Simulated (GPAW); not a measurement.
# Screening of a field by 1T-CrTe2 monolayer, part 2 of 2

Aim: the dipole that a field along the normal induces in 1T-CrTe2 monolayer.

GPAW 26.7.0; GPAW, PAW setups; layer in a repeated cell with vacuum, relaxation of atoms and in-plane cell (the session's first sound run).

So far. Step 5 (Field on): The dipole is now -0.0392 e Å, against -6.6e-4 in the run without a field. Step 8 (In a field): The dipole is now 0.0392 e Å, against -6.6e-4 in the run without a field.

## 9. Field on

Level of this step: GPAW, PAW setups; slab in vacuum (GPAW).

The input, run.py:

```python
import json
import numpy as np
from ase import Atoms
from gpaw import GPAW, PW
from gpaw.external import ConstantElectricField

slab = Atoms(
    ['Te', 'Cr', 'Te'],
    positions=[
        [1.83982, 1.06222, 8.00000],
        [0.00000, -0.00000, 9.66854],
        [-0.00000, 2.12444, 11.33708]],
    cell=[[3.67964, 0.0, 0.0], [-1.83982, 3.18666, 0.0], [0.0, 0.0, 19.3371]],
    pbc=[True, True, False],
    magmoms=[0.0, 3.0, 0.0])

slab.calc = GPAW(mode=PW(400), xc='PBE', kpts={'size': (9, 9, 1), 'gamma': True},
                 occupations={'name': 'fermi-dirac', 'width': 0.05}, nbands='160%',
                 convergence={'density': 1e-05}, maxiter=200,
                 poissonsolver={'dipolelayer': 'xy'},
                 external=ConstantElectricField(0.2, [0, 0, 1]),
                 symmetry={'tolerance': 1e-3}, txt='slab.txt')
result = {}
energy = slab.get_potential_energy()
fermi = slab.calc.get_fermi_level()
v = slab.calc.get_electrostatic_potential().mean((0, 1)) - fermi
n = slab.calc.get_pseudo_density().mean((0, 1))
L = slab.cell[2, 2]
z = np.arange(len(v)) * L / len(v)
low, high = slab.positions[:, 2].min(), slab.positions[:, 2].max()
below, above = np.interp([low - 5.8, high + 5.8], z, v)
slopes = [np.interp(x, z, np.gradient(v, z)) for x in (low - 5.8, high + 5.8)]
eps = np.array([[slab.calc.get_eigenvalues(k, s) for k in range(len(slab.calc.get_ibz_k_points()))]
                for s in range(slab.calc.get_number_of_spins())]) - fermi
top, bottom = eps[eps < 0].max(), eps[eps > 0].min()
dipole = slab.get_dipole_moment()[2]
print(f'energy {energy:.4f} eV, Fermi level {fermi:.4f} eV, dipole {dipole:.5f} e A')
print(f'potential 5.8 A off the faces, from the Fermi level: lower {below:.4f} eV, upper {above:.4f} eV')
print(f'slope of the potential there: lower {slopes[0]:.5f}, upper {slopes[1]:.5f} eV/A')
print(f'nearest levels on the mesh: {top:.4f} and {bottom:.4f} eV')
print('magnetic moment', round(slab.get_magnetic_moment(), 3))
result.update(energy=energy, fermi=fermi, dipole=dipole, below=below, above=above, slopes=slopes, edges=[top, bottom],
              z=z.tolist(), v=v.tolist(), n=n.tolist(), positions=slab.positions.tolist(),
              forces=slab.get_forces(apply_constraint=False).tolist(), moments=slab.get_magnetic_moments().tolist())
json.dump(result, open('result.json', 'w'))
```

Command:

```sh
$ OMP_NUM_THREADS=1 OPENBLAS_NUM_THREADS=1 python run.py
```

What it wrote:

```text
energy -16.3241 eV, Fermi level -1.2251 eV, dipole 0.07836 e A
potential 5.8 A off the faces, from the Fermi level: lower 5.7405 eV, upper 4.5313 eV
slope of the potential there: lower 0.00004, upper -0.00007 eV/A
nearest levels on the mesh: -0.0026 and 0.0550 eV
magnetic moment 2.514
```

Run time: 2.3 min. Hardware: 1 thread of AMD EPYC 7R13 (Zen 3), shared host; peak memory 0.33 GiB.

Electrostatic potential energy of an electron (without an applied field's), less the Fermi level, planar mean against z:

z (Å), electrostatic potential energy of an electron (without an applied field's), less the Fermi level, planar mean (eV) and a bar from the least value:
```
      0.0        5.1 #############################
      0.5        5.7 ##############################
      1.0        5.7 ##############################
      1.5        5.7 ##############################
      2.0        5.7 ##############################
      2.5        5.7 ##############################
      3.0        5.7 ##############################
      3.5        5.7 ##############################
      4.0        5.7 ##############################
      4.5        5.7 ##############################
      5.0        5.7 ##############################
      5.5        5.7 ##############################
      6.0        5.5 ##############################
      6.5        4.7 #############################
      7.0        1.9 #########################
      7.5       -7.4 ##############
      8.0      -18.1 
      8.5       -8.7 ############
      9.0       -3.4 ##################
      9.5       -8.7 ############
     10.0       -6.8 ##############
     10.5       -4.0 ##################
     11.0      -13.3 ######
     11.5      -17.2 #
     12.0       -4.2 #################
     12.5        2.2 ##########################
     13.0        4.0 ############################
     13.5        4.4 ############################
     14.0        4.5 ############################
     14.5        4.5 ############################
     15.0        4.5 ############################
     15.5        4.5 ############################
     16.0        4.5 ############################
     16.5        4.5 ############################
     17.0        4.5 ############################
     17.5        4.5 ############################
     18.0        4.5 ############################
     18.5        4.5 ############################
     19.0        4.6 #############################
```

The dipole is now 0.0784 e Å, against -6.6e-4 in the run without a field.

## 10. In a field

Changes to run.py since step 9:

```diff
@@ -20,3 +20,3 @@
                  poissonsolver={'dipolelayer': 'xy'},
-                 external=ConstantElectricField(0.2, [0, 0, 1]),
+                 external=ConstantElectricField(0.3, [0, 0, 1]),
                  symmetry={'tolerance': 1e-3}, txt='slab.txt')
```

What it wrote:

```text
energy -16.3339 eV, Fermi level -1.2279 eV, dipole 0.11758 e A
potential 5.8 A off the faces, from the Fermi level: lower 6.0476 eV, upper 4.2332 eV
slope of the potential there: lower 0.00002, upper -0.00007 eV/A
nearest levels on the mesh: -0.0026 and 0.0550 eV
magnetic moment 2.514
```

It took 2.8 min on 1 thread; peak memory 0.33 GiB.

Electrostatic potential energy of an electron (without an applied field's), less the Fermi level, planar mean against z:

| z (Å) | electrostatic potential energy of an electron (without an applied field's), less the Fermi level, planar mean (eV) |
| --- | --- |
| 0.0 | 5.14 |
| 0.5 | 6.05 |
| 1.0 | 6.05 |
| 1.5 | 6.05 |
| 2.0 | 6.05 |
| 2.5 | 6.05 |
| 3.0 | 6.05 |
| 3.5 | 6.05 |
| 4.0 | 6.05 |
| 4.5 | 6.04 |
| 5.0 | 6.03 |
| 5.5 | 5.98 |
| 6.0 | 5.78 |
| 6.5 | 5.02 |
| 7.0 | 2.16 |
| 7.5 | -7.16 |
| 8.0 | -17.9 |
| 8.5 | -8.57 |
| 9.0 | -3.35 |
| 9.5 | -8.69 |
| 10.0 | -6.84 |
| 10.5 | -4.04 |
| 11.0 | -13.5 |
| 11.5 | -17.4 |
| 12.0 | -4.44 |
| 12.5 | 1.95 |
| 13.0 | 3.69 |
| 13.5 | 4.10 |
| 14.0 | 4.20 |
| 14.5 | 4.23 |
| 15.0 | 4.23 |
| 15.5 | 4.23 |
| 16.0 | 4.23 |
| 16.5 | 4.23 |
| 17.0 | 4.23 |
| 17.5 | 4.23 |
| 18.0 | 4.23 |
| 18.5 | 4.23 |
| 19.0 | 4.36 |

The dipole is now 0.118 e Å, against -6.6e-4 in the run without a field.

## 11. The series

The members are put on one axis.

This step: induced dipole against applied field (GPAW 26.7.0).

Table of dipole along the normal by field:

| field (V/Å) | dipole along the normal (e·Å) |
| --- | --- |
| -0.200 | -0.0784 |
| -0.100 | -0.0392 |
| -0.050 | -0.0196 |
| 0.000 | -6.6e-4 |
| 0.050 | 0.0196 |
| 0.100 | 0.0392 |
| 0.200 | 0.0784 |
| 0.300 | 0.118 |

## 12. A changed run

One more run, with changed settings.

This step: GPAW, PAW setups; slab in vacuum (GPAW 26.7.0).

Changes to run.py since step 10:

```diff
@@ -4,3 +4,2 @@
 from gpaw import GPAW, PW
-from gpaw.external import ConstantElectricField
 
@@ -16,7 +15,6 @@
 
-slab.calc = GPAW(mode=PW(400), xc='PBE', kpts={'size': (9, 9, 1), 'gamma': True},
+slab.calc = GPAW(mode=PW(100), xc='PBE', kpts={'size': (9, 9, 1), 'gamma': True},
                  occupations={'name': 'fermi-dirac', 'width': 0.05}, nbands='160%',
-                 convergence={'density': 1e-05}, maxiter=200,
+                 convergence={'density': 1e-05}, maxiter=50,
                  poissonsolver={'dipolelayer': 'xy'},
-                 external=ConstantElectricField(0.3, [0, 0, 1]),
                  symmetry={'tolerance': 1e-3}, txt='slab.txt')
```

What it wrote:

```text
energy 27.4567 eV, Fermi level -0.9035 eV, dipole -0.00067 e A
potential 5.8 A off the faces, from the Fermi level: lower 5.1999 eV, upper 5.2035 eV
slope of the potential there: lower -0.04052, upper 0.04052 eV/A
nearest levels on the mesh: -0.0896 and 0.0229 eV
magnetic moment 0.304
```

It took 14 s on 1 thread; peak memory 0.13 GiB.

The run finished. A setting was moved off its sound value on purpose, so it serves as a test and not as the result.

The fault put into the input: a cutoff far too low (ecut = 100).

Side by side:

| quantity | this run | sound run | difference |
| --- | --- | --- | --- |
| sum of the site moments (μB) | 0.25837 | 2.3577 | -2.10 |

The two runs differ clearly in the sum of the site moments: 0.258 μB against 2.36 μB.

## 13. Summary of results

| Item | Value |
| --- | --- |
| work function, both faces | 5.13 eV |
| dipole along the normal | -6.6e-4 e Å, near the numerical noise |
| induced dipole per field | 0.392 e Å per V/Å |
| out-of-plane polarisability per area, α/(ε0 A) | 6.05 Å |

The field induces 0.392 e Å per V/Å, a polarisable thickness α/(ε0 A) of 6.05 Å beside 3.34 Å between the outermost nuclei. A perfect conductor would give the distance between its two image planes; a dielectric of thickness t gives t(1 - 1/ε). The induced dipole is linear in the field over this range. The small printed dipole stands for a step of 10 meV from the lower to the upper face, and the probes find 3.4 meV; values this small are near the numerical noise of both. One magnetic start was tried; another order may lie lower. The layer's cell and atoms come from the relaxation; spin-orbit coupling and temperature are left out.

[Logs are printed without paths, hosts, clocks, repeated set-up lines and the standing remarks that a program may print on its own settings, such as how far it seeks lower states.]

[Hosts, paths, dates, database ids (printed as entryN), source tags and the programs' standing remarks are cut or masked in the printed files.]
